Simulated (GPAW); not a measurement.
# GeH (chair-type functionalised monolayer): G0W0 on several meshes in GPAW

Wanted: mesh dependence and cost of G0W0 for GeH (chair-type functionalised monolayer).

Calculated with GPAW 26.7.0; PBE and many-body steps on it, plane waves.

## Step 1: The structure

The cell holds 4 atoms: 2 Ge and 2 H. Cell: a = 4.076 Å, b = 4.076 Å, c = 14.800 Å, α = 90.0°, β = 90.0°, γ = 120.0°. Vacuum lies along c.

Coordinates:

```cif
data_structure
_symmetry_space_group_name_H-M 'P 1'
_symmetry_Int_Tables_number 1
_cell_length_a 4.0763
_cell_length_b 4.0763
_cell_length_c 14.8000
_cell_angle_alpha 90.000
_cell_angle_beta 90.000
_cell_angle_gamma 120.000
_cell_volume 212.98
loop_
_atom_site_label
_atom_site_type_symbol
_atom_site_fract_x
_atom_site_fract_y
_atom_site_fract_z
_atom_site_occupancy
Ge1 Ge 0.33333 0.66667 0.52478 1
Ge2 Ge 0.66667 0.33333 0.47522 1
H3 H 0.33333 0.66667 0.63042 1
H4 H 0.66667 0.33333 0.36958 1
```

The structure was relaxed with PBE. The runs that relaxed it are not among those shown.

## Step 2: Empty states on the mesh, 9×9×1 mesh, 356 bands

This step: GPAW 26.7.0; DFT, PBE, plane waves, PAW.

The sums over transitions need many empty states on a uniform mesh; this step solves for them.

The input, run.py:

```python
import json
import numpy as np
from gpaw.mpi import world
from gpaw import GPAW

calc = GPAW('gs.gpw').fixed_density(kpts={'size': (9, 9, 1), 'gamma': True},
    nbands=415,
    convergence={'bands': 356},
    txt='nscf.txt')
calc.write('full.gpw', mode='all')
res = {}
kpts = calc.get_ibz_k_points()
res['kpts'] = kpts
res['eigenvalues'] = [calc.get_eigenvalues(kpt=k) for k in range(len(kpts))]
res['n_electrons'] = calc.get_number_of_electrons()

if world.rank == 0:
    with open('result.json', 'w') as f:
        json.dump(res, f, default=lambda x: x.tolist())
```

Launch:

```
> mpirun -n 4 gpaw python run.py
```

Numbers of over 12 decimals in the logs are rounded to 6 here.

What it wrote:

```text
Diagonalizing LCAO Hamiltonian
Converting LCAO to pw mode
convergence criteria:
- Maximum integral of absolute [eigenst]ate change: 4e-08 eV^2 / valence electron
maximum number of iterations: 100

SCF iterations
|iter     |     time |      energy | eigst |  dens |
|iter:   1|  |             | +5.20 |       |
|iter:   2|  |             | +4.00 |       |
|iter:   3|  |             | +2.88 |       |
[...]
|iter:  17|  |             | -7.02 |       |
|iter:  18|  |             | -7.30 |       |
|iter:  19|  |             | -7.59c|       |
SCF steps: 19
  __  _  _
 | _ |_)|_||  |
 |__||  | ||/\| - 26.7.0

Input parameters:
  mode=PW(ecut=600.0),
  convergence={'bands': 356},
  gpts=array([24, 24, 84]),
  kpts=MonkhorstPack(size=(9, 9, 1), gamma=True),
  maxiter=100,
  nbands=415,
  occupations=Occupations(name='fermi-dirac', width=0.001, fixmagmom=False),
  parallel={},
  xc=XC(name='PBE')
# Writing to full.gpw (mode='all')
  [... matrices ...]

timing:  # [seconds]
  Total: 0.195  # ━━━━━━━━━━━━━━━━━━━━━━━━━━━━━━━━━━━━━━━━━━━━━━━━━━━━━━━━━━━
```

Wall time 8.6 min (4 MPI ranks of Arm Neoverse V1, shared host); peak memory 2 GiB.

Numbers from this step:

```
gap                                                           : 1.017 eV
k of the valence top                                          : 0, 0, 0
k of the conduction bottom                                    : 0, 0, 0
least direct gap                                              : 1.017 eV
k points computed                                             : 12
lowest point of the top converged band, above the valence top : 80.2560 eV
```

On this mesh the gap is 1.017 eV.

## Step 3: 9×9×1

Now the one-shot GW correction: screening in the RPA, then the self-energy of the levels asked for.

This step: G0W0 on PBE, plane waves, PAW.

The input, run.py:

```python
import json
import numpy as np
from gpaw.mpi import world
from gpaw.response.g0w0 import G0W0

gw = G0W0('full.gpw',
    filename='gw',
    kpts=[0],
    bands=(3, 7),
    ecut=48,
    nbands=160,
    truncation='2D',
    integrate_gamma='sphere',
    q0_correction=True,
    frequencies={'type': 'nonlinear', 'domega0': 0.15, 'omega2': 15.0},
    eta=0.1,
    nblocksmax=True)
gw.calculate()
res = {mode: {k: v for k, v in r.items() if k != 'sigma_eskwn'}
       for mode, r in gw.all_results.items()}

if world.rank == 0:
    with open('result.json', 'w') as f:
        json.dump(res, f, default=lambda x: x.tolist())
```

Launch:

```
> mpirun -n 4 gpaw python run.py
```

What it wrote:

```text
Using integrator: PointIntegrator
NonLinearFrequencyDescriptor(from 0.000 to 59.417 eV, 151 points)
Nonperiodic BCs:  [False False  True]
Using integrator: PointIntegrator
NonLinearFrequencyDescriptor(from 0.000 to 59.417 eV, 151 points)
Nonperiodic BCs:  [False False  True]
Applying analytical 2D correction to W:
    Evaluating Gamma point contribution to W on a 15x15x1 grid
  ___  _ _ _
 |   || | | |
 | | || | | |
 |__ ||_____|
 |___|

BZ k-points: Symmetries present (total): 12

  [... matrices ...]
81 k-points: 9 x 9 x 1 Monkhorst-Pack grid
12 k-points in the irreducible part of the Brillouin zone
       k-points in crystal coordinates                weights
   0:     0.00000000    0.00000000    0.00000000          1/81
   1:     0.11111111    0.00000000    0.00000000          6/81
   2:     0.22222222   -0.11111111    0.00000000          6/81
   3:     0.22222222    0.00000000    0.00000000          6/81
   4:     0.33333333   -0.11111111    0.00000000         12/81
   5:     0.33333333    0.00000000    0.00000000          6/81
   6:     0.33333333    0.33333333    0.00000000          2/81
   7:     0.44444444   -0.22222222    0.00000000          6/81
   8:     0.44444444   -0.11111111    0.00000000         12/81
   9:     0.44444444    0.00000000    0.00000000          6/81
          ...
  11:     0.44444444    0.44444444    0.00000000          6/81

Distributing spins, k-points and bands (1 x 1 x 4) over 1 process
Number of blocks: 4

Quasi particle states:
k-points (IBZ indices): [0]
Band range: (3, 7)
  [... matrices ...]
Computational parameters:
Plane wave cut-off: 48 eV
Number of bands: 160
Coulomb cutoff: 2D
Broadening: 0.1 eV

fxc modes: GW
Kernel: RPA
Using full-frequency real axis integration
Summing all q:

Calculating screened Coulomb potential
2D Coulomb truncation
NonLinearFrequencyDescriptor(from 0.000 to 59.417 eV, 151 points)
Removing empty qpoint cache files...

Calculating chi0 body with:
    Ground state adapter containing:
    Number of spins: 1
    Number of kpoints: 81
    Number of irreducible kpoints: 12
    Number of completely occupied states: 5
    Number of partially occupied states: 5
    Occupied states memory: 3.69140625 M / cpu

    Linear response parametrization:
    q_c: [0.0, 0.0, 0.0]
    Number of frequency points: 151
    Planewave cutoff: 48.0
    Number of bands: 160
    Number of planewaves: 161
    Broadening (eta): 0.1
    comm.size: 4
    kncomm.size: 1
    blockcomm.size: 4

    Memory estimate of potentially large arrays:
        chi0_wGG: 14.930996 M / cpu
Integrating chi0 body.

Symmetries of q_c:
    Direct symmetries (Uq -> q): 12
    Indirect symmetries (TUq -> q): 0
In total 12 allowed symmetries.

  [... matrices ...]
12 groups of equivalent kpoints. 85.185185% reduction.

Integral kind: spectral function
Integrating chi0 head and wings.

Symmetries of q_c:
    Direct symmetries (Uq -> q): 12
    Indirect symmetries (TUq -> q): 0
In total 12 allowed symmetries.

  [... matrices ...]
12 groups of equivalent kpoints. 85.185185% reduction.

Integral kind: spectral function wings

Calculating chi0 body with:
    Ground state adapter containing:
    Number of spins: 1
    Number of kpoints: 81
    Number of irreducible kpoints: 12
    Number of completely occupied states: 5
    Number of partially occupied states: 5
    Occupied states memory: 3.69140625 M / cpu

[... the further q-points ...]

Results:
f:      Occupation numbers
eps:     KS-eigenvalues [eV]
vxc:     KS vxc [eV]
exx:     Exact exchange [eV]
sigma:   Self-energies [eV]
dsigma:  Self-energy derivatives
Z:       Renormalization factors
qp:      QP-energies [eV]

k-point 0 (0): (0.000, 0.000, 0.000)                GW
band       f     eps     vxc     exx   sigma  dsigma       Z      qp
                                                                   GW
   3   1.000  -2.632 -13.590 -14.781   0.726  -0.364   0.733  -2.973
   4   1.000  -2.632 -13.590 -14.781   0.726  -0.364   0.733  -2.973
   5   0.000  -1.615 -13.826 -10.580  -1.986  -0.361   0.735  -0.688
   6   0.000   1.237  -6.580  -3.425  -2.295  -0.322   0.757   1.888
```

Wall time 3.4 min (4 MPI ranks); peak memory 2.2 GiB; 14 min of CPU time.

This step gave:

- G0W0 gap on the points computed: 2.285 eV
- least direct G0W0 gap on the computed points: 2.285 eV
- Z at the valence top: 0.7331
- Z at the conduction bottom: 0.7350
- starting gap on the mesh: 1.017 eV
- k of the valence top: 0, 0, 0
- k of the conduction bottom: 0, 0, 0

The gap on the mesh goes from 1.02 eV to 2.29 eV, a correction of +1.27 eV.

## Step 4: Empty states on the mesh, 6×6×1 mesh, 170 bands

This step: DFT, PBE, plane waves, PAW.

The input, run.py:

```python
import json
import numpy as np
from gpaw.mpi import world
from gpaw import GPAW

calc = GPAW('gs.gpw').fixed_density(kpts={'size': (6, 6, 1), 'gamma': True},
    nbands=198,
    convergence={'bands': 170},
    txt='nscf.txt')
calc.write('full.gpw', mode='all')
res = {}
kpts = calc.get_ibz_k_points()
res['kpts'] = kpts
res['eigenvalues'] = [calc.get_eigenvalues(kpt=k) for k in range(len(kpts))]
res['n_electrons'] = calc.get_number_of_electrons()

if world.rank == 0:
    with open('result.json', 'w') as f:
        json.dump(res, f, default=lambda x: x.tolist())
```

Launch:

```
> mpirun -n 4 gpaw python run.py
```

What it wrote:

```text
Diagonalizing LCAO Hamiltonian
Converting LCAO to pw mode
convergence criteria:
- Maximum integral of absolute [eigenst]ate change: 4e-08 eV^2 / valence electron
maximum number of iterations: 100

SCF iterations
|iter     |     time |      energy | eigst |  dens |
|iter:   1|  |             | +4.79 |       |
|iter:   2|  |             | +3.51 |       |
|iter:   3|  |             | +2.40 |       |
[...]
|iter:  14|  |             | -6.98 |       |
|iter:  15|  |             | -7.26 |       |
|iter:  16|  |             | -7.60c|       |
SCF steps: 16
  __  _  _
 | _ |_)|_||  |
 |__||  | ||/\| - 26.7.0

Input parameters:
  mode=PW(ecut=600.0),
  convergence={'bands': 170},
  gpts=array([24, 24, 84]),
  kpts=MonkhorstPack(size=(6, 6, 1), gamma=True),
  maxiter=100,
  nbands=198,
  occupations=Occupations(name='fermi-dirac', width=0.001, fixmagmom=False),
  parallel={},
  xc=XC(name='PBE')
# Writing to full.gpw (mode='all')
  [... matrices ...]

timing:  # [seconds]
  Total: 0.073  # ━━━━━━━━━━━━━━━━━━━━━━━━━━━━━━━━━━━━━━━━━━━━━━━━━━━━━━━━━━━
```

The job ended after 95 s (4 MPI ranks; peak memory 1.3 GiB; 6.4 min of CPU time).

This step gave:

| Item | Value |
| --- | --- |
| gap | 1.017 eV |
| k of the valence top | 0, 0, 0 |
| k of the conduction bottom | 0, 0, 0 |
| least direct gap | 1.017 eV |
| k points computed | 7 |
| lowest point of the top converged band, above the valence top | 48.52 eV |

On this mesh the gap is 1.017 eV.

## Step 5: 6×6×1

This step: G0W0 on PBE, plane waves, PAW.

The input, run.py:

```python
import json
import numpy as np
from gpaw.mpi import world
from gpaw.response.g0w0 import G0W0

gw = G0W0('full.gpw',
    filename='gw',
    kpts=[0],
    bands=(3, 7),
    ecut=48,
    nbands=160,
    truncation='2D',
    integrate_gamma='sphere',
    q0_correction=True,
    frequencies={'type': 'nonlinear', 'domega0': 0.15, 'omega2': 15.0},
    eta=0.1,
    nblocksmax=True)
gw.calculate()
res = {mode: {k: v for k, v in r.items() if k != 'sigma_eskwn'}
       for mode, r in gw.all_results.items()}

if world.rank == 0:
    with open('result.json', 'w') as f:
        json.dump(res, f, default=lambda x: x.tolist())
```

Launch:

```
> mpirun -n 4 gpaw python run.py
```

What it wrote:

```text
Using integrator: PointIntegrator
NonLinearFrequencyDescriptor(from 0.000 to 59.417 eV, 151 points)
Nonperiodic BCs:  [False False  True]
Using integrator: PointIntegrator
NonLinearFrequencyDescriptor(from 0.000 to 59.417 eV, 151 points)
Nonperiodic BCs:  [False False  True]
Applying analytical 2D correction to W:
    Evaluating Gamma point contribution to W on a 23x23x1 grid
  ___  _ _ _
 |   || | | |
 | | || | | |
 |__ ||_____|
 |___|

BZ k-points: Symmetries present (total): 12

  [... matrices ...]
36 k-points: 6 x 6 x 1 Monkhorst-Pack grid + [1/12,1/12,0.000000]
7 k-points in the irreducible part of the Brillouin zone
       k-points in crystal coordinates                weights
   0:     0.00000000    0.00000000    0.00000000          1/36
   1:     0.16666667    0.00000000    0.00000000          6/36
   2:     0.33333333   -0.16666667    0.00000000          6/36
   3:     0.33333333    0.00000000    0.00000000          6/36
   4:     0.33333333    0.33333333    0.00000000          2/36
   5:     0.50000000    0.33333333    0.00000000         12/36
   6:     0.50000000    0.50000000    0.00000000          3/36

Distributing spins, k-points and bands (1 x 1 x 4) over 1 process
Number of blocks: 4

Quasi particle states:
k-points (IBZ indices): [0]
Band range: (3, 7)
  [... matrices ...]
Computational parameters:
Plane wave cut-off: 48 eV
Number of bands: 160
Coulomb cutoff: 2D
Broadening: 0.1 eV

fxc modes: GW
Kernel: RPA
Using full-frequency real axis integration
Summing all q:

Calculating screened Coulomb potential
2D Coulomb truncation
NonLinearFrequencyDescriptor(from 0.000 to 59.417 eV, 151 points)
Removing empty qpoint cache files...

Calculating chi0 body with:
    Ground state adapter containing:
    Number of spins: 1
    Number of kpoints: 36
    Number of irreducible kpoints: 7
    Number of completely occupied states: 5
    Number of partially occupied states: 5
    Occupied states memory: 3.69140625 M / cpu

    Linear response parametrization:
    q_c: [1.3877787807814457e-17, 1.3877787807814457e-17, 0.0]
    Number of frequency points: 151
    Planewave cutoff: 48.0
    Number of bands: 160
    Number of planewaves: 161
    Broadening (eta): 0.1
    comm.size: 4
    kncomm.size: 1
    blockcomm.size: 4

    Memory estimate of potentially large arrays:
        chi0_wGG: 14.930996 M / cpu
Integrating chi0 body.

Symmetries of q_c:
    Direct symmetries (Uq -> q): 12
    Indirect symmetries (TUq -> q): 0
In total 12 allowed symmetries.

  [... matrices ...]
7 groups of equivalent kpoints. 80.555556% reduction.

Integral kind: spectral function
Integrating chi0 head and wings.

Symmetries of q_c:
    Direct symmetries (Uq -> q): 12
    Indirect symmetries (TUq -> q): 0
In total 12 allowed symmetries.

  [... matrices ...]
7 groups of equivalent kpoints. 80.555556% reduction.

Integral kind: spectral function wings

Calculating chi0 body with:
    Ground state adapter containing:
    Number of spins: 1
    Number of kpoints: 36
    Number of irreducible kpoints: 7
    Number of completely occupied states: 5
    Number of partially occupied states: 5
[... the further q-points ...]

Results:
f:      Occupation numbers
eps:     KS-eigenvalues [eV]
vxc:     KS vxc [eV]
exx:     Exact exchange [eV]
sigma:   Self-energies [eV]
dsigma:  Self-energy derivatives
Z:       Renormalization factors
qp:      QP-energies [eV]

k-point 0 (0): (0.000, 0.000, 0.000)                GW
band       f     eps     vxc     exx   sigma  dsigma       Z      qp
                                                                   GW
   3   1.000  -2.632 -13.590 -14.906   0.859  -0.408   0.710  -2.957
   4   1.000  -2.632 -13.590 -14.906   0.859  -0.408   0.710  -2.957
   5   0.000  -1.615 -13.826 -10.387  -2.177  -0.431   0.699  -0.733
   6   0.000   1.237  -6.580  -3.423  -2.385  -0.372   0.729   1.800
```

Elapsed: 57 s, on 4 MPI ranks; peak memory 1.6 GiB; 3.8 min of CPU time.

Numbers from this step:

```yaml
g0w0_gap_on_the_points_computed: 2.224 eV
least_direct_g0w0_gap_on_the_computed_points: 2.224 eV
z_at_the_valence_top: 0.7103
z_at_the_conduction_bottom: 0.6986
starting_gap_on_the_mesh: 1.017 eV
k_of_the_valence_top: 0, 0, 0
k_of_the_conduction_bottom: 0, 0, 0
```

Against G0W0 in GPAW (9×9×1 mesh, 160 bands, screening to 48 eV, full frequency, Hilbert transform), the gap moves by −0.061 eV.

## Step 6: Side by side

Times are wall times on 4 MPI ranks of Arm Neoverse V1, shared host, good to a factor of about two.

```tsv
run	mesh	bands	screening cutoff (eV)	DFT gap (eV)	gap on the mesh (eV)	direct (eV)	time
9×9×1	9×9×1	160	48	1.017	2.285	2.285	3.4 min
6×6×1	6×6×1	160	48	1.017	2.224	2.224	57 s
```

## Step 7: Summary of results

* 9×9×1: 2.285 eV
* 6×6×1: 2.224 eV
* known limits: not at the basis limit; no spin-orbit coupling

What this shows: 6×6×1: −0.061 eV against 9×9×1. Bands and cutoff are finite, so the gap is not at the basis limit. The miss can reach some tenths of an eV and take either sign; the mesh is an error of its own. These stock PAW sets were not made for GW; the filled d or f shell of Ge lies in the frozen core, which bears on start and correction. In the G0W0 runs levels were corrected at 1 k point alone, so a gap called «on the mesh» is the least over those, and an edge elsewhere would be missed. The many-body steps are scalar-relativistic: spin-orbit coupling is not in them.

[Paths, hosts, dates, memory and timing lines, banners, echoed tables and standing remarks are left out of the program output.]

[Logs are printed without paths, hosts, clocks, repeated set-up lines and the standing remarks that a program may print on its own settings, such as how far it seeks lower states.]

[Runs of the session that timed out or met a known fault of the program may be left out.]

[Hosts, paths, dates, database ids (printed as entryN), source tags and the programs' standing remarks are cut or masked in the printed files.]
